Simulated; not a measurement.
# A ladder of settings on glassy nearly rigid 75SiO2-25ZnO (mol %) at 1800 K (143 atoms), part 2 of 2

One fixed geometry of glassy nearly rigid 75SiO2-25ZnO (mol %) at 1800 K (143 atoms) is solved on a ladder of settings.

Kohn-Sham DFT, PBE, PAW (set soft_2), plane waves.

The cell: 39 Si, 13 Zn and 91 O. The network of bonds at the start is that of the classical potential that made the cell. Sampling is at Γ alone, for a cell whose shortest periodic width is 13 Å.

So far. Step 8 (Another try, on a changed input): The change made on purpose: scf.mixing.algorithm = "anderson", scf.mixing.beta = 1.0, scf.mixing.ndim = 1 and scf.mixing.preconditioner = "none". Step 9 (Other settings): Forces differ from the reference by 73 meV/Å r.m.s., 2.7 % of their size; the pressure by -4.0 GPa and the gap by -0.025 eV.

### Step 11. The reference in detail (continued)

Electrostatic potential energy in the ac plane at fractional y = 0.104, with atoms of Si and Zn and O within 0.2 Å of it. With pseudopotentials it is smooth inside the atoms' cores, unlike the true potential.

Ten even steps from '0' (-44 eV) to '9' (10 eV), each cell a mean:
```
999999999997789999999996456201489999
999999999999999999999999998766799999
999999999999999999999999999999999999
999999852379999999889999999999999999
999999820169999984127999999999999999
999999975689999984016999999998888999
999999988999999998789999999988778999
999998755689999999999999999998889999
999997411268999999999999999999965699
678887411257458999999999999999720266
026788765685226999999877999999964441
016899999987546889987445799999999740
468999999986100465563001589999999875
348999999985100330033001589999999986
016999999998645752367653237999999983
358999999999988999999984126888999875
037999999999999999999998778777656620
027999999999999999999999988775101410
467899999999999999999999998888535753
875799999999988899999999999999999998
998877899998754677789999999999999999
999877899987400130048888999999999999
999999999997510242258886568767899999
999999999998766788999982014311589999
```
Columns run along a (12.8 Å; values clipped at the 3rd and 97th percentile), rows up along c (12.8 Å). Atoms in or near the plane, at fractional coordinates: Si at (0.61, 0.46), Si at (0.99, 0.27), Si at (0.37, 0.45), Zn at (0.22, 0.62), O at (0.23, 0.81), O at (0.51, 0.78), O at (0.01, 0.39), O at (0.49, 0.42), O at (0.87, 0.26), O at (0.50, 0.08), O at (0.89, 0.59), O at (0.68, 0.01).

Mean Löwdin charges: O -0.84, Si +1.74, Zn +1.48 e (they miss 1.2 % of the electrons, so they add up to more than the cell's charge).

### Step 12. Distances and neighbours

These statistics describe the geometry on which the runs were made.

Density 2.71 g/cm³, 14.57 Å³ an atom.

Pair distribution functions g(r), in bins of 0.2 Å:

```tsv
r (Å)	total	O-O	O-Si	O-Zn	Si-Si	Si-Zn	Zn-Zn
1.40	0.38	0.00	1.08	0.00	0.00	0.00	0.00
1.60	3.31	0.00	9.56	0.00	0.00	0.00	0.00
1.80	1.19	0.00	2.80	1.85	0.00	0.00	0.00
2.00	0.45	0.00	0.18	3.31	0.00	0.00	0.00
2.20	0.20	0.08	0.05	1.31	0.00	0.00	0.00
2.40	0.66	1.34	0.00	0.99	0.00	0.00	0.00
2.60	1.23	2.78	0.03	0.60	0.00	0.47	0.00
2.80	1.08	2.25	0.17	0.18	0.41	0.63	3.87
3.00	0.79	0.92	0.28	0.38	2.74	1.44	0.00
3.20	0.77	0.67	0.38	0.40	2.67	2.37	0.00
3.40	0.92	0.78	0.72	1.28	1.34	2.29	0.00
3.60	0.80	0.79	0.97	0.33	0.50	1.16	1.52
3.80	1.09	0.78	1.74	1.02	0.52	0.34	0.66
4.00	1.07	0.64	1.68	1.19	0.40	0.83	2.47
4.20	1.20	0.81	1.71	1.59	0.73	0.56	1.10
4.40	1.07	0.82	1.19	1.70	1.01	0.92	1.02
4.60	1.10	1.17	1.06	1.19	0.93	0.77	0.93
4.80	1.02	1.18	0.76	1.13	1.27	0.99	1.27
5.00	1.00	1.25	0.73	0.70	1.35	1.11	1.53
5.20	1.06	1.26	0.85	0.88	1.18	1.34	0.36
5.40	0.98	1.22	0.78	0.77	1.01	0.96	0.67
5.60	0.95	0.92	0.89	0.85	1.19	1.42	1.26
5.80	0.95	0.99	0.90	0.75	1.10	1.31	0.88
6.00	0.97	0.95	0.98	1.11	0.91	0.91	0.83
6.20	1.04	0.93	1.19	1.15	0.90	0.94	1.01
```

Bonds by pair of elements; cutoffs follow the first minimum of g(r), held within bounds set by covalent radii, and pairs that aren't listed don't count as bonded:

```tsv
pair A-B	cutoff (Å)	bonds	mean length (Å)	spread (Å)	shortest (Å)	B about A	A about B
O-Si	2.16	156	1.65	0.119	1.43	1.71	4
O-Zn	2.5	45	2.08	0.19	1.74	0.495	3.46
```

How many atoms have how many bonded neighbours:

```tsv
element	mean	2	3	4
O	2.21	72	19	0
Si	4	0	0	39
Zn	3.46	0	7	6
```

Bond angles (no mean is given where the spread exceeds 20°):

```tsv
angle	count	mean (°)	spread (°)
O-Si-O	234	109	10.4
Si-O-Si	65	147	13.5
O-Zn-O	57	-	-
Si-O-Zn	55	-	-
Zn-O-Zn	9	-	-
```

Oxygen atoms by the number of network formers (Si, P, Ge, B, Al, As, Ga) bound to them:

```tsv
network formers bound to O	O atoms	per cent
0	0	0
1	26	28.6
2	65	71.4
```

Network units: each former by its oxygen neighbours and how many of them bridge to another former:

```tsv
former	O neighbours	bridging O	atoms
Si	4	2	4
Si	4	3	18
Si	4	4	17
```

Bond length by coordination (bonds to H left out):

```tsv
element	coordination	atoms	mean bond length (Å)
O	2	72	1.68
O	3	19	1.90
Zn	3	7	2.06
Zn	4	6	2.10
```

Rings of the network by King's shortest-path rule, up to 12 atoms, one path for each pair of neighbours; H, halogens, alkali and alkaline-earth atoms are left out, and the last column divides by all other atoms, bonded or not:

```tsv
ring size (atoms)	rings	per network atom
4	5	0.035
6	4	0.028
8	21	0.147
10	28	0.196
12	35	0.245
```

For some of the pairs, g(r) has its first main peak near 2.7 Å (O-O), 1.6 Å (O-Si), 2.0 Å (O-Zn), 3.1 Å (Si-Si) and 3.3 Å (Si-Zn). With the cutoffs above, 79 % of O atoms have 2, all Si atoms have 4 and 54 % of Zn atoms have 3 bonded neighbours. The O-Si-O angle averages 109° with a spread of 10°. Counting bonds to Si alone, not to Zn, 71 % of the oxygens join two of these atoms and 29 % one. The commonest Si unit has 4 oxygens, 3 of them shared with other formers (18 of 39 atoms). Rings of 12 atoms are the most common (38 % of those counted); sizes run from 4 to 12, where the search stops.

Local excerpt of 9 atoms (numbers count through the whole input) about O112, which bears the longest force; x, y, z are measured from there.

```tsv
atom	x	y	z	distance (Å)	bonds	Löwdin charge (e)	Fx	Fy	Fz (eV/Å)
O112	0.00	0.00	0.00	0.00	2	-0.77	-6.19	3.68	8.89
Si25	0.66	-0.27	-1.24	1.43	4	1.76	5.85	-4.45	-8.75
Si37	-1.63	0.04	0.86	1.84	4	1.78	2.65	1.79	-0.77
O87	-2.27	-0.95	-0.12	2.46	2	-0.96	-3.27	-2.81	-3.02
O81	0.97	-1.85	-1.36	2.49	2	-1.00	0.48	-1.92	0.14
O98	2.24	0.48	-1.31	2.64	2	-0.75	-0.06	0.90	-0.74
O127	-2.10	1.60	1.02	2.83	2	-0.78	2.40	-3.82	3.10
O93	-1.67	-0.57	2.32	2.91	3	-0.81	0.40	-0.62	3.07
O69	-0.09	-0.31	-2.96	2.97	2	-0.79	0.53	2.00	2.05
```

The column of bonds counts only the pairs O-Si within 2.16 Å, O-Zn within 2.50 Å; other neighbours, such as metal atoms beside each other in a compound, aren't counted, and periodic images can show an atom twice.

### Step 13. Outcome

```
free energy per atom                             : -836.7601 eV/atom
pressure                                         : 3.005 GPa
r.m.s. force component                           : 2.693 eV/Å
gap (highest filled to lowest empty level) : 1.283 eV
wall time of the 6 DFT runs                      : 5.4 min
```

What this shows: Changes of model move the forces as follows: functional PBEsol (2.7 %), basis.xc_grid = 1, hamiltonian.dispersion = "d3bj" and hamiltonian.xc = "pbesol" (2.7 %), functional r2SCAN (500 eV) (5.6 %) and functional LDA (7.2 %). No finished run tests a higher cutoff or a denser k-mesh on its own, so convergence there is open.

Between filled and empty levels lie 1.28 eV (at Γ alone); a semilocal functional tends to put such gaps too low. In a disordered cell it changes from sample to sample, and tail or defect levels can set it. With the cutoffs above, 79 % of O atoms have 2, all Si atoms have 4 and 54 % of Zn atoms have 3 bonded neighbours.

**Limits.** The force components of 2.7 eV/Å r.m.s. reflect the temperature of the frame as well as the gap between the generating potential and DFT. The stress is far from hydrostatic: its diagonal is 1.2, 2.2, 5.6 GPa, compression counted positive. The pressure of 3.0 GPa is that of one thermal frame, in which the classical model's bond lengths enter as well as the volume, without the kinetic term.

Measured cost of this study's runs, whether or not they are used above (SCF and DOS, ZnSi3O7, 143 atoms, k-mesh 1×1×1), all on 4 threads of Intel Xeon Platinum 8488C (Sapphire Rapids), shared host:

| level | cutoff | wall time |
| --- | --- | --- |
| PBE | 420 eV | 36 s |
| r2SCAN | 500 eV | 72 s |
| LDA | 420 eV | 34 s |
| PBEsol | 420 eV | 33 s |
| PBEsol+D3(BJ) | 420 eV | 34 s |

[Logs are printed without paths, hosts, clocks, repeated set-up lines and the standing remarks that a program may print on its own settings, such as how far it seeks lower states.]

[Hosts, paths, dates, database ids (printed as entryN), source tags and the programs' standing remarks are cut or masked in the printed files.]
